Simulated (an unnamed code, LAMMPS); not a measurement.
# Glassy 69CaO-31Al2O3 (mol %) (141 atoms): cheaper and dearer calculations compared, part 3 of 3

One fixed geometry of glassy 69CaO-31Al2O3 (mol %) (141 atoms) is solved on a ladder of settings. A setting counts as converged where the r.m.s. difference of forces stays under 1 % of the r.m.s. force.

unnamed code; Kohn-Sham DFT, PBE, PAW (set soft_2), plane waves.

The cell: 33 Ca, 30 Al and 78 O. The quench rate of 30 K/ps is orders of magnitude faster than experiment. The starting topology of bonds comes from the classical model. Only the Γ point is sampled in the main run, in a cell whose shortest periodic width is 12 Å.

So far. Step 8 (Functional BLYP): Forces differ from the reference by 38 meV/Å r.m.s., 5.8 % of their size; the pressure by +2.6 GPa and the gap by +0.16 eV. Step 9 (Functional HSE06): Forces differ from the reference by 112 meV/Å r.m.s., 17 % of their size; the pressure by -4.0 GPa and the gap by +1.6 eV. It took 2.5 min and 19 cycles; the reference's time can't be set against it, since the two runs asked for unlike analyses.

**10. Cutoff 600 eV**

The basis is enlarged, to see how much basis error the reference still holds. It goes from 420 to 600 eV.

This step: Kohn-Sham DFT, PBE, PAW (set soft_2), plane waves (unnamed code).

input.yaml

```yaml
crystal:
  lattice:
    - [11.96607, 0.0, 0.0]
    - [0.0, 11.96607, 0.0]
    - [0.0, 0.0, 11.96607]
  atoms:
    [... the 141 atom lines of step 3 ...]
kpoints:
  mp_grid: { grid: [1, 1, 1] }
hamiltonian:
  xc: pbe
scf:
  occupations: { method: fixed }
output:
  forces: true
  stress: true
  populations: true
  dos:
    method: { smearing: { sigma: 0.08 } }
    de: 0.1
    projected: { site_lists: { Al: [Al], Ca: [Ca], O: [O] } }
  eigenvalues: true
basis:
  ecutwfc: "600 eV"
```

On the command line:

```sh
dft run input.yaml --threads 8 --pin off --max-ram 15872MiB --backend cpu --events-out ev --progress --plain --runs-dir out
```

Numbers of over 12 decimals in the logs are rounded to 6 here.

The program printed:

```text
[...]
Crystal: 141 atoms, lattice volume = 1713.384 Å³
Basis set: ecut = 600 eV, 57363 PW (Γ), exchange–correlation on 192×192×192 points (8 copies of the dense FFT grid, shifted against one another)
Bands: 585, of which v1, the nominal top of the filled ones, is band 444 counted from 1 (443 counted from 0)
Symmetry: 1 space group operations
[...]
k-points: 1
[...]
SCF iter   1: F=—  HF=-120548.583442 eV  |F-HF|=—  |Δ(HF+E_count)|=         —  Δρ=2.32e-3  dr2=1.25e-1  ethr=1.77e-3  ⟨swp⟩=6.0  Hψ=1989  notcnv=0  defer=139
[...]
SCF iter   9: F=—  HF=-120548.590414 eV  |F-HF|=—  |Δ(HF+E_count)|=   3.72e-7  Δρ=2.86e-6  dr2=1.21e-7  ethr=1.13e-11  ⟨swp⟩=19.0  Hψ=3911  notcnv=0
SCF iter  10: F=-120548.590414 eV  HF=-120548.590414 eV  |F-HF|=4.25e-9  |Δ(HF+E_count)|=   6.43e-9  Δρ=8.21e-7  dr2=1.12e-8  ethr=1.13e-11  ⟨swp⟩=3.0  Hψ=1345  notcnv=0
SCF 1 converged in 10 iterations: F = -120548.590414 eV  dr2 = 1.12e-8
[...]
SCF converged after 10 iterations
Free energy (F): -120548.590414 eV
[...]
Internal energy: -120548.590414 eV  (E = F + TS)
E sigma→0 (E₀):  -120548.590414 eV
Fermi energy:    6.938866 eV
[...]
Σ components = -120548.590414   (vs F -120548.590414, Δ=0.00e0)
--- Forces (eV/Å), atoms counted from 1 ---
  atom   1  Ca     0.16741291    -0.05285578    -0.29811242
  atom   2  Ca    -0.42672090     0.24799643    -0.51779894
  atom   3  Ca     0.43548837    -0.16244998     0.15412844
  atom   4  Ca     0.06130044     0.55387417     0.18509743
[...]
atom 141  O     -1.02129469    -0.00936557     0.19304081
  max |Σ_I F_I| component: 6.04e-5 eV/Å
--- Stress (GPa, compression-positive) ---
        4.647362       0.993440       0.934135
        0.993438       5.329526      -0.284485
        0.934134      -0.284481       5.558878
  P = ⅓ Tr σ = 5.1786 GPa (51.786 kbar)
--- Band table (eV) ---
[...]
--- Löwdin populations: 141 sites ---
  site symbol       q [e]
     0     Ca      8.2518
     1     Ca      8.2995
     2     Ca      8.2497
[...]
140      O      7.0099
  spilling = 0.014307 (of n_electrons = 888.000000)
```

Elapsed: 12 s, on 8 threads of AMD EPYC 9R45, shared host; peak memory 4.3 GiB; 88 s of CPU time.

Forces differ from the reference by 0.57 meV/Å r.m.s., 0.086 % of their size, well within a tolerance of 1 %; the energy by -3.4 meV/atom.

**11. Norm-conserving potentials (1240 eV)**

The potentials are swapped, which tests an error that a higher cutoff doesn't remove. Both sets freeze the same number of core electrons. Besides, the cutoff goes from 420 to 1240 eV.

This step: Kohn-Sham DFT, PBE, norm-conserving pseudopotentials, plane waves (unnamed code).

input.yaml, the sections that differ from step 10:

```yaml
hamiltonian:
  xc: pbe
  pseudopotentials: { kind: nc }
output:
  forces: true
  stress: true
  populations: true
  dos:
    method: { smearing: { sigma: 0.15 } }
    de: 0.1
    projected: { site_lists: { Al: [Al], Ca: [Ca], O: [O] } }
  eigenvalues: true
# crystal, kpoints, scf: as in step 10
# basis: removed
```

The program printed:

```text
[...]
Crystal: 141 atoms, lattice volume = 1713.384 Å³
Basis set: ecut = 1240 eV, 169797 PW (Γ), exchange–correlation on 288×288×288 points (8 copies of the dense FFT grid, shifted against one another)
Bands: 585, of which v1, the nominal top of the filled ones, is band 444 counted from 1 (443 counted from 0)
Symmetry: 1 space group operations
[...]
k-points: 1
[...]
SCF iter   1: F=—  HF=-76257.756397 eV  |F-HF|=—  |Δ(HF+E_count)|=         —  Δρ=7.49e-2  dr2=1.68e2  ethr=3.10e-3  ⟨swp⟩=12.0  Hψ=3076  notcnv=0  defer=136
[...]
SCF iter  13: F=—  HF=-76198.939316 eV  |F-HF|=—  |Δ(HF+E_count)|=   1.87e-7  Δρ=2.60e-6  dr2=1.04e-7  ethr=1.13e-11  ⟨swp⟩=24.0  Hψ=5791  notcnv=0
SCF iter  14: F=-76198.939316 eV  HF=-76198.939316 eV  |F-HF|=4.93e-9  |Δ(HF+E_count)|=   2.41e-8  Δρ=7.72e-7  dr2=1.06e-8  ethr=1.13e-11  ⟨swp⟩=4.0  Hψ=1712  notcnv=0
SCF 1 converged in 14 iterations: F = -76198.939316 eV  dr2 = 1.06e-8
SCF converged after 14 iterations
Free energy (F): -76198.939316 eV
[...]
Internal energy: -76198.939316 eV  (E = F + TS)
E sigma→0 (E₀):  -76198.939316 eV
Fermi energy:    6.970774 eV
[...]
Σ components = -76198.939316   (vs F -76198.939316, Δ=0.00e0)
--- Forces (eV/Å), atoms counted from 1 ---
  atom   1  Ca     0.16944330    -0.05147172    -0.29812103
  atom   2  Ca    -0.43115935     0.24763150    -0.52296724
  atom   3  Ca     0.43706376    -0.16229627     0.15858701
  atom   4  Ca     0.06153690     0.55366493     0.18559696
[...]
atom 141  O     -1.01494502    -0.00519058     0.20060272
  max |Σ_I F_I| component: 7.01e-5 eV/Å
--- Stress (GPa, compression-positive) ---
        4.482494       0.986881       0.932108
        0.986881       5.183304      -0.291809
        0.932108      -0.291809       5.407022
  P = ⅓ Tr σ = 5.0243 GPa (50.243 kbar)
--- Band table (eV) ---
[...]
--- Löwdin populations: 141 sites ---
  site symbol       q [e]
     0     Ca      8.2529
     1     Ca      8.3049
     2     Ca      8.2504
[...]
140      O      7.0003
  spilling = 0.014156 (of n_electrons = 888.000000)
```

It took 39 s on 8 threads; peak memory 11 GiB.

Forces differ from the reference by 9.5 meV/Å r.m.s., 1.4 % of their size; the pressure by -0.15 GPa. It took 39 s and 14 cycles; the reference's time can't be set against it, since the two runs asked for unlike analyses.

**12. The ladder side by side**

Each row is set against the plane-wave reference (Kohn-Sham DFT, PBE, PAW (set soft_2), plane waves; r.m.s. force component 0.662 eV/Å). Energies are set beside the reference only for runs with its functional, potentials and electron count. The program adds a Pulay correction for the finite basis to its stress, so pressure follows the cutoff otherwise than in a code without one. Times are for 8 threads of AMD EPYC 9R45, shared host. The reference's time includes ELF and grids, which some other runs skip.

```tsv
run	Δ force, r.m.s. (meV/Å)	share of r.m.s. force (%)	Δ energy (meV/atom)	Δ pressure (GPa)	Δ gap (eV)	cycles	time	host memory (GiB)
reference	-	-	-	-	-	10	9.7 s	2.8
k-mesh 2×2×2	1.86	0.281	-0.739	0.0141	0.0019	10	87 s	12
accuracy high	0.009	0.0013	0	0	0	12	9.2 s	2.9
cutoff 200 eV	465	70.2	3942	5.72	-0.497	11	3.9 s	1.3
rPW86 exchange with PBE correlation+rVV10	36.8	5.56	-	-0.126	-0.159	10	12 s	3.3
functional BLYP	38.4	5.79	-	2.55	0.158	10	8.2 s	2.8
functional HSE06	112	16.9	-	-4.00	1.57	19	2.5 min	7.6
cutoff 600 eV	0.571	0.0863	-3.38	0.0056	4.0e-4	10	12 s	4.3
norm-conserving potentials (1240 eV)	9.46	1.43	-	-0.149	0.0029	14	39 s	11
```

**13. The reference in detail**

With the settings judged, the reference run is read for its physics.

Neighbours are counted within 2.98 Å (O-Ca), 2.27 Å (O-Al).

Length of the force by element and coordination:

```tsv
element	coordination	atoms	mean length of the force (eV/Å)	spread	least	most
Al	all	30	0.700	0.286	0.182	1.45
Al	4	21	0.671	0.294	0.182	1.45
Al	5	6	0.894	0.221	0.624	1.26
Al	6	3	0.515	0.0588	0.445	0.589
Ca	all	33	0.667	0.197	0.232	1.07
Ca	5	5	0.619	0.172	0.346	0.790
Ca	6	12	0.641	0.269	0.232	1.07
Ca	7	12	0.727	0.121	0.509	0.958
Ca	8	4	0.626	0.0695	0.561	0.742
O	all	78	1.28	0.556	0.103	2.59
O	3	9	1.37	0.566	0.303	2.01
O	4	36	1.43	0.455	0.646	2.59
O	5	24	1.25	0.580	0.103	2.43
O	6	9	0.691	0.435	0.179	1.57
```

Intrinsic-atomic-orbital charges by element and coordination:

```tsv
element	coordination	atoms	mean charge (e)	spread	least	most
Al	all	30	1.15	0.0652	0.998	1.30
Al	4	21	1.15	0.049	1.04	1.26
Al	5	6	1.19	0.0829	1.07	1.30
Al	6	3	1.10	0.0784	0.998	1.19
Ca	all	33	1.74	0.0289	1.68	1.80
Ca	5	5	1.75	0.0143	1.73	1.77
Ca	6	12	1.73	0.035	1.69	1.80
Ca	7	12	1.74	0.0244	1.68	1.77
Ca	8	4	1.77	0.0131	1.75	1.78
O	all	78	-1.18	0.175	-1.65	-0.918
O	3	9	-1.01	0.0973	-1.24	-0.918
O	4	36	-1.10	0.101	-1.31	-0.941
O	5	24	-1.26	0.151	-1.62	-0.997
O	6	9	-1.45	0.117	-1.65	-1.32
```

States in the cell by windows of 1 eV, zero at the Fermi level; the larger projections on atomic orbitals stand beside the total:

```tsv
from (eV)	to (eV)	total	O p	Al p
-14	-7	0.0	0.0	0.0
-7	-6	7.1	5.4	0.4
-6	-5	27.4	20.8	1.8
-5	-4	42.3	32.9	4.8
-4	-3	69.7	57.3	7.0
-3	-2	98.9	87.3	4.2
-2	-1	123.6	114.5	1.7
-1	0	97.7	92.7	0.8
0	1	1.4	1.3	0.0
1	3	0.0	0.0	0.0
3	4	2.0	0.0	0.0
4	5	23.1	1.1	1.2
```

With fixed occupations the program's Fermi level is the highest filled level; weight inside the gap is the broadening of levels at its edges.

Between -26 and -14 eV lie 354 more states.

The stored curve holds about 822 of the 888 electrons; the rest, give or take the few that broadening carries across the Fermi level, lie in deeper levels below its range.

The levels nearest the highest filled one (over half full), pooled over k-points and spins:

```tsv
level less the highest filled one (eV)	occupation
-0.249	2
-0.232	2
-0.195	2
-0.183	2
-0.131	2
0	2
3.75	0
4.36	0
4.52	0
4.59	0
4.61	0
4.69	0
```

Electrostatic potential energy in the ac plane at fractional y = 0.409, with atoms of Ca and Al and O within 0.2 Å of it. With pseudopotentials it is smooth inside the atoms' cores, unlike the true potential.

Ten even steps from '0' (-32 eV) to '9' (12 eV), each cell a mean:
```
0389989999998889998657756999999950
4799999999999998324755557999999985
9999889999998996001787789999888999
9998899998766788546999987899888899
9999999987300158999998998999888999
9999999986100048999988899999999999
9999999998521378999988899999999999
7789999999877898436999999999999988
1368997569999996001899999999999852
0047998668999998425999998778899730
0258998765679999888899986556789851
6789997577668999878887786555799987
9999656567568889988840047667899999
9995003765688899999840159989999999
8897225988899999999998899999999998
7889999998888999988888999999999987
7889999998778898875568899999999987
8899999998888888864347899999999998
9999999999999999876668999999999998
8998878899999999998899999999988887
8987433689999889997799999988865557
8985100479987668986689998312557766
8986312589986346899887777101565656
2698767899986557899756657767987763
```
Columns run along a (12.0 Å; values clipped at the 3rd and 97th percentile), rows up along c (12.0 Å). Atoms in or near the plane, at fractional coordinates: Ca at (0.35, 0.77), Al at (0.64, 0.98), Al at (0.91, 0.09), Al at (0.26, 0.50), O at (0.77, 0.07), O at (0.50, 0.64), O at (0.00, 0.98), O at (0.14, 0.42), O at (0.50, 0.89).

Valence density in the ac plane at fractional y = 0.409, with atoms of Ca and Al and O within 0.2 Å of it. It is the smooth field of the valence electrons, not physical close to the nuclei.

Ten steps, logarithmic in the rise over the least value, from '0' (0.0 e/Å³) to '9' (6.7 e/Å³), each cell a mean:
```
9752112221111223444321112222112479
7632122332110135787531222211001357
3211122332111236998632344421111123
1000011222344435776422356542222111
0000000013688753333212345432121110
0000000014799862111122223211111111
1000001223578643343222111000012221
3210123443233335786421000001111223
7642235765311136998531001122211257
9862235664310135787421012344321368
8752123443211123443322222344321257
4322233211123332222346543223221123
1134676421245553212479974212222110
0247998532235553212479864211112110
1236887421123332101245532000001011
3223443211222111012222210000000012
3211111112332100135542100000000013
3210000012332100146653100000000123
4320000112221000134542000000001345
5321222112211000133331100111112355
3223566421111111246643112454322244
2225788632223443356653235798631122
4334677522235664334543235898642234
8642343211124553222321124666432468
```
Columns run along a (12.0 Å), rows up along c (12.0 Å). Atoms in or near the plane, at fractional coordinates: Ca at (0.35, 0.77), Al at (0.64, 0.98), Al at (0.91, 0.09), Al at (0.26, 0.50), O at (0.77, 0.07), O at (0.50, 0.64), O at (0.00, 0.98), O at (0.14, 0.42), O at (0.50, 0.89).

Mean intrinsic-atomic-orbital charges: Al +1.15, Ca +1.74, O -1.18 e.

**14. Local order**

Bonds and neighbours are counted at the geometry of the runs.

Density 3.28 g/cm³, 12.15 Å³ an atom.

g(r), total and by pair (bins of 0.2 Å):

```tsv
r (Å)	total	O-O	O-Ca	O-Al	Ca-Ca	Ca-Al	Al-Al
1.60	0.29	0.00	0.00	1.25	0.00	0.00	0.00
1.80	2.10	0.00	0.00	8.96	0.00	0.00	0.00
2.00	0.37	0.00	0.00	1.58	0.00	0.00	0.00
2.20	0.15	0.00	0.36	0.25	0.00	0.00	0.00
2.40	1.58	0.11	5.75	0.25	0.00	0.00	0.00
2.60	1.08	1.46	2.25	0.09	0.00	0.00	0.67
2.80	1.51	3.49	0.75	0.26	0.15	0.36	3.09
3.00	1.21	1.86	0.32	0.48	1.91	2.20	2.71
3.20	1.10	1.29	0.46	0.51	2.92	2.10	1.91
3.40	0.95	0.87	0.48	0.78	2.05	2.04	1.31
3.60	1.01	0.78	0.74	1.10	1.74	1.76	1.18
3.80	0.74	0.54	0.49	0.93	1.58	1.15	0.62
4.00	0.82	0.66	0.69	1.25	0.55	1.04	0.18
4.20	0.93	0.54	0.74	1.77	0.57	1.03	0.52
4.40	1.04	0.75	1.23	1.54	0.91	0.61	0.39
4.60	0.94	0.93	1.23	1.01	0.47	0.45	0.57
4.80	1.12	1.19	1.46	0.93	1.25	0.50	0.98
5.00	1.10	1.34	1.56	0.69	0.60	0.44	1.04
5.20	1.02	1.08	1.25	0.81	0.55	0.81	1.64
5.40	1.06	1.25	1.05	0.89	0.64	1.20	1.15
5.60	0.96	1.00	0.93	0.96	0.80	0.97	1.02
5.80	1.03	1.13	0.76	1.02	1.20	1.37	0.90
```

Bonds by pair of elements; cutoffs follow the first minimum of g(r), held within bounds set by covalent radii, and pairs that aren't listed don't count as bonded:

```tsv
pair A-B	cutoff (Å)	bonds	mean length (Å)	spread (Å)	shortest (Å)	B about A	A about B
O-Ca	2.98	213	2.49	0.156	2.25	2.73	6.46
O-Al	2.27	132	1.80	0.103	1.65	1.69	4.4
```

How many atoms have how many bonded neighbours:

```tsv
element	mean	3	4	5	6	7	8
Al	4.4	0	21	6	3	0	0
Ca	6.46	0	0	5	12	12	4
O	4.42	9	36	24	9	0	0
```

Oxygen atoms by the number of network formers (Si, P, Ge, B, Al, As, Ga) bound to them:

```tsv
network formers bound to O	O atoms	per cent
0	5	6.4
1	26	33.3
2	35	44.9
3	12	15.4
```

Network units: each former by its oxygen neighbours and how many of them bridge to another former:

```tsv
former	O neighbours	bridging O	atoms
Al	4	2	4
Al	4	3	11
Al	4	4	6
Al	5	3	1
Al	5	4	1
Al	5	5	4
Al	6	3	1
Al	6	5	1
Al	6	6	1
```

Rings of the network by King's shortest-path rule, up to 12 atoms, one path for each pair of neighbours; H, halogens, alkali and alkaline-earth atoms are left out, and the last column divides by all other atoms, bonded or not:

```tsv
ring size (atoms)	rings	per network atom
4	8	0.074
6	16	0.148
8	16	0.148
10	14	0.13
12	8	0.074
```

For some of the pairs, g(r) has its first main peak near 2.8 Å (O-O), 2.4 Å (O-Ca), 1.8 Å (O-Al), 3.2 Å (Ca-Ca) and 2.9 Å (Al-Al). By these cutoffs 70 % of Al atoms have 4, 36 % of Ca atoms have 6 and as many 7 and 46 % of O atoms have 4 bonded neighbours. 45 % of the oxygens bridge two formers (Al) and 33 % are non-bridging; 15 % join three; 6 % join none. The commonest Al unit has 4 oxygens, 3 of them shared with other formers (11 of 30 atoms). Rings of 6 and 8 atoms are the most common (26 % each of those counted); sizes run from 4 to 12, where the search stops.

Local excerpt of 13 atoms (numbers count through the whole input) about O102, which has 3 bonded neighbours where the commonest count for O is 4; x, y, z are measured from there.

```tsv
atom	x	y	z	distance (Å)	bonds	intrinsic-atomic-orbital charge (e)	Fx	Fy	Fz (eV/Å)
O102	0.00	0.00	0.00	0.00	3	-1.05	1.67	0.46	-0.89
Al39	-1.59	-0.26	0.41	1.66	4	1.20	-0.63	0.12	0.01
Al56	1.65	-0.03	0.84	1.85	5	1.10	-0.61	-0.61	0.60
Ca31	0.61	1.48	-1.71	2.34	6	1.69	-0.40	-0.99	0.07
Al60	0.87	-2.34	-0.10	2.50	4	1.17	0.12	0.13	-0.04
O107	2.19	-1.29	-0.60	2.61	5	-1.15	0.83	0.69	-0.45
O98	2.14	1.56	0.30	2.67	6	-1.34	0.35	1.17	-0.53
O91	0.83	-1.99	1.66	2.72	4	-1.07	-0.13	-0.50	0.39
O131	0.55	0.46	2.64	2.74	4	-1.13	0.23	1.51	-0.36
O125	-0.65	-2.57	-0.88	2.80	4	-0.95	-1.20	0.54	0.21
O111	-1.95	-1.72	1.29	2.90	4	-1.14	0.12	-0.32	1.52
O94	-2.39	0.99	1.33	2.91	5	-1.10	-0.69	0.16	1.10
O136	-2.67	-0.75	-0.93	2.93	5	-1.15	-0.60	-0.01	-1.17
```

The column of bonds counts only the pairs O-Ca within 2.98 Å, O-Al within 2.27 Å; other neighbours, such as metal atoms beside each other in a compound, aren't counted, and periodic images can show an atom twice.

**15. Results**

```json
{
  "free energy per atom": "-854.9512 eV/atom",
  "pressure": "5.173 GPa",
  "r.m.s. force component": "0.6621 eV/Å",
  "gap (highest filled to lowest empty level)": "3.749 eV",
  "wall time of the 9 DFT runs": "5.5 min"
}
```

What this shows: Tightening the reference moves its forces by 0.086 % with a cutoff of 600 eV, 0.28 % with the k-mesh 2×2×2 and 0.0013 % with the preset high at the same cutoff, within the tolerance. Of the other numerical variants, cutoff 200 eV (70 %) lies over 1 %. Among the changes of functional, dispersion, potentials or spin set against this reference, functional HSE06 moves the forces most, by 112 meV/Å r.m.s. (17 %). The gap changes by +1.57 eV with HSE06.

Between filled and empty levels lie 3.75 eV (at Γ alone); a semilocal functional tends to put such gaps too low. In a disordered cell it changes from sample to sample, and tail or defect levels can set it. Counting bonds as in the table, 70 % of Al atoms have 4, 36 % of Ca atoms have 6 and as many 7 and 46 % of O atoms have 4 bonded neighbours. 45 % of the oxygens bridge two formers (Al) and 33 % are non-bridging; 15 % join three; 6 % join none.

What to keep in mind: The geometry was minimised with a classical potential after classical dynamics and isn't relaxed at this level: its force components are 0.66 eV/Å r.m.s. The pressure of 5.2 GPa belongs to a cell and atoms that aren't relaxed at this level.

[Logs are printed without paths, hosts, clocks, repeated set-up lines and the standing remarks that a program may print on its own settings, such as how far it seeks lower states.]

[Hosts, paths, dates, database ids (printed as entryN), source tags and the programs' standing remarks are cut or masked in the printed files.]
